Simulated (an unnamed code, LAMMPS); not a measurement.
# Forces in amorphous Cd13Zn17Se30 (60 atoms) up the ladder of functionals, part 2 of 2

Aim: see how levels and forces of amorphous Cd13Zn17Se30 (60 atoms) change from semilocal to hybrid functionals, and at what cost.

unnamed code; Kohn-Sham DFT, PBE, PAW (set soft_2), plane waves.

The cell: 13 Cd, 17 Zn and 30 Se. The quench rate of 5 K/ps far exceeds what a furnace or splat quench reaches. The starting topology of bonds comes from the classical model. Sampling is at Γ alone, for a cell whose shortest periodic width is 12 Å.

So far. Step 7 (Functional PBEsol): Forces differ from the reference by 50 meV/Å r.m.s., 12 % of their size; the pressure by -2.6 GPa. Step 8 (Changed: basis.xc_grid = 4): Forces differ from the reference by 0.001 meV/Å r.m.s., 2.0e-4 % of their size. The change had no effect here: energy, forces and cycles are those of the reference.

In doubt: the hybrid run may have settled on a false gap or state (step 4), so the values of those runs are not to be relied on; a hybrid run on one k-point (step 4), which bears on gaps, levels and energies.

**10. What the reference run shows (continued)**

Valence density in the bc plane at fractional x = 0.194, with atoms of Cd and Zn and Se within 0.2 Å of it. It is the smooth field of the valence electrons, not physical close to the nuclei.

Ten steps, logarithmic in the rise over the least value, from '0' (0 e/Å³) to '9' (27 e/Å³), each cell a mean:
```
332222211000000111110000000000011
342111110000000111100000000011112
221100000111110112110000001233211
000000001233211111111111111354211
000000012466421000112454211232100
000000001344310000024797421110000
000000001122110000013686310000000
000000000000000000001232210000000
000000000000000000000111111100000
000111000000000000000002466410000
002455310000000000000013799631000
014798621000012321000013688621000
014788620000136764100011344210000
002354210000147885211222111000000
011211000000135663123443110000000
134321000000011221123553210000000
369842100000000000012332100000001
369852111110000000001111100000001
234422236531000000000122210000001
011111259851000111111368621000000
000000136531011344221379731000000
000001111110012688521245311000000
000011111000012699521111100000000
111122211000001344310000000000000
```
Columns run along b (11.7 Å), rows up along c (11.7 Å). Atoms in or near the plane, at fractional coordinates: Cd at (0.78, 0.54), Cd at (0.14, 0.49), Zn at (0.70, 0.15), Zn at (0.26, 0.18), Se at (0.08, 0.28), Se at (0.67, 0.75), Se at (0.50, 0.07).

Mean Löwdin charges: Cd +1.13, Se -0.94, Zn +1.15 e (they miss 0.63 % of the electrons, so they add up to more than the cell's charge). Within 0.4 eV of the Fermi level the largest share is Se p (82 % of the projected weight).

**11. Structure statistics**

These statistics describe the geometry on which the runs were made.

Density 5.07 g/cm³, 26.97 Å³ an atom.

Pair distribution functions g(r), in bins of 0.2 Å:

```csv
r (Å),total,Se-Se,Se-Zn,Se-Cd,Zn-Zn,Zn-Cd,Cd-Cd
2.30,0.19,0.00,0.67,0.00,0.00,0.00,0.00
2.50,3.02,0.00,9.47,1.31,0.72,0.00,0.00
2.70,2.17,0.00,2.13,7.02,0.00,0.39,0.00
2.90,0.56,0.16,0.00,2.42,0.00,0.00,0.00
3.10,0.22,0.44,0.26,0.00,0.00,0.00,0.81
3.30,0.17,0.40,0.24,0.00,0.00,0.00,0.00
3.50,0.35,0.35,0.00,0.40,0.71,0.50,1.21
3.70,0.52,0.73,0.18,0.36,1.93,0.44,0.00
3.90,1.50,2.44,0.17,0.64,3.21,2.50,3.02
4.10,1.90,3.33,1.13,0.39,3.76,2.24,1.83
4.30,1.75,2.10,0.96,1.44,2.40,2.51,2.90
4.50,1.44,1.94,1.19,0.98,0.87,1.59,3.05
4.70,1.11,1.10,1.25,1.04,1.02,1.06,1.05
4.90,1.00,0.78,1.31,1.11,0.38,0.84,1.28
5.10,0.88,0.60,1.21,0.89,0.17,1.26,0.60
5.30,0.65,0.41,0.72,1.00,0.63,0.52,0.26
5.50,0.65,0.43,0.88,0.77,0.14,0.58,1.01
5.70,0.73,0.57,0.97,0.81,0.69,0.54,0.23
```

Bonds by pair of elements; cutoffs follow the first minimum of g(r), held within bounds set by covalent radii, and pairs that aren't listed don't count as bonded:

```csv
pair A-B,cutoff (Å),bonds,mean length (Å),spread (Å),shortest (Å),B about A,A about B
Se-Zn,2.98,62,2.53,0.083,2.38,2.07,3.65
Se-Cd,3.23,48,2.72,0.105,2.49,1.6,3.69
```

How many atoms have how many bonded neighbours:

```csv
element,mean,2,3,4
Cd,3.69,1,2,10
Se,3.67,0,10,20
Zn,3.65,1,4,12
```

Rings of the network by King's shortest-path rule, up to 12 atoms, one path for each pair of neighbours; H, halogens, alkali and alkaline-earth atoms are left out, and the last column divides by all other atoms, bonded or not:

```csv
ring size (atoms),rings,per network atom
6,64,1.07
8,37,0.617
10,5,0.083
```

First main peaks of g(r), for some of the pairs, lie near 4.1 Å (Se-Se), 2.5 Å (Se-Zn), 2.7 Å (Se-Cd) and 4.0 Å (Zn-Zn). Counting bonds as in the table, 77 % of Cd atoms have 4, 67 % of Se atoms have 4 and 71 % of Zn atoms have 4 bonded neighbours. Rings of 6 atoms are the most common (60 % of those counted); sizes run from 6 to 10.

A closer look about Zn14, which has 3 bonded neighbours where the commonest count for Zn is 4: 11 atoms, nearest first, numbered in the order of the input, with positions taken from that point.

```csv
atom,x,y,z,distance (Å),bonds,Löwdin charge (e),Fx,Fy,Fz (eV/Å)
Zn14,0.00,0.00,0.00,0.00,3,1.15,1.14,-0.40,-0.11
Se56,0.85,-0.21,2.31,2.47,3,-0.96,-0.05,0.60,-0.37
Se48,0.35,-2.31,-0.92,2.51,3,-0.74,-0.77,0.32,-0.01
Se49,1.04,1.79,-1.45,2.53,4,-0.89,-0.31,0.78,0.53
Se33,-1.05,0.06,-3.16,3.33,3,-0.92,-0.16,-0.42,0.40
Zn23,-2.01,-2.02,-2.34,3.69,4,1.18,0.26,-0.20,-0.52
Zn18,0.86,2.12,3.19,3.92,4,1.18,-0.35,-0.06,0.01
Zn19,3.25,-0.69,2.24,4.00,4,1.20,0.00,-0.07,-0.54
Se39,3.89,-0.98,-0.26,4.02,4,-1.02,0.42,0.41,-0.04
Zn20,3.44,1.00,-1.90,4.05,4,1.19,0.35,-0.27,-0.03
Zn27,0.30,4.06,-0.32,4.08,2,0.87,0.06,-0.88,-0.37
```

The column of bonds counts only the pairs Se-Zn within 2.98 Å, Se-Cd within 3.23 Å; other neighbours, such as metal atoms beside each other in a compound, aren't counted, and periodic images can show an atom twice.

**12. Results**

```json
{
  "free energy per atom": "-5463.7658 eV/atom",
  "pressure": "-0.2592 GPa",
  "r.m.s. force component": "0.4144 eV/Å",
  "wall time of the 6 DFT runs": "57 min"
}
```

Changes of model move the forces as follows: functional PBEsol (12 %), functional r2SCAN (500 eV) (18 %) and functional LDA (23 %). The doubt told above concerns functional HSE06 (27 %). Basis.xc_grid = 4 had no effect here: forces stay within 0.002 meV/Å and the energy within 0.002 meV/atom.

Counting bands leaves a spacing of only 0.076 eV (at Γ alone), which the smearing bridges: 2 levels are partly filled by over 2 %, so a gap, if any, is small at this level. Counting bonds as in the table, 77 % of Cd atoms have 4, 67 % of Se atoms have 4 and 71 % of Zn atoms have 4 bonded neighbours.

What to keep in mind: The force components of 0.41 eV/Å r.m.s. hold both thermal displacement and the mismatch between the potential that made the cell and DFT. The pressure of a single frame lacks the kinetic term.

Wall times in the study that this comes from, which may hold more runs than are used here (Zn17Cd13Se30, 60 atoms), on shared hosts:

| program | run | level | k-mesh | cutoff | hardware | runs | wall time |
| --- | --- | --- | --- | --- | --- | --- | --- |
| unnamed code | SCF and DOS | PBE | 1×1×1 | 420 eV | 4 threads of AMD EPYC 7R43 (Zen 3) | 2 | 62 to 71 s each |
| unnamed code | SCF and DOS | HSE06 | 1×1×1 | 420 eV | 4 threads of AMD EPYC 7R43 (Zen 3) | 1 | 50 min |
| unnamed code | SCF and DOS | r2SCAN | 1×1×1 | 500 eV | 4 threads of AMD EPYC 7R43 (Zen 3) | 1 | 2.2 min |
| unnamed code | SCF and DOS | LDA | 1×1×1 | 420 eV | 4 threads of AMD EPYC 7R43 (Zen 3) | 1 | 61 s |
| unnamed code | SCF and DOS | PBEsol | 1×1×1 | 420 eV | 4 threads of AMD EPYC 7R43 (Zen 3) | 1 | 61 s |

[Logs are printed without paths, hosts, clocks, repeated set-up lines and the standing remarks that a program may print on its own settings, such as how far it seeks lower states.]

[Hosts, paths, dates, database ids (printed as entryN), source tags and the programs' standing remarks are cut or masked in the printed files.]
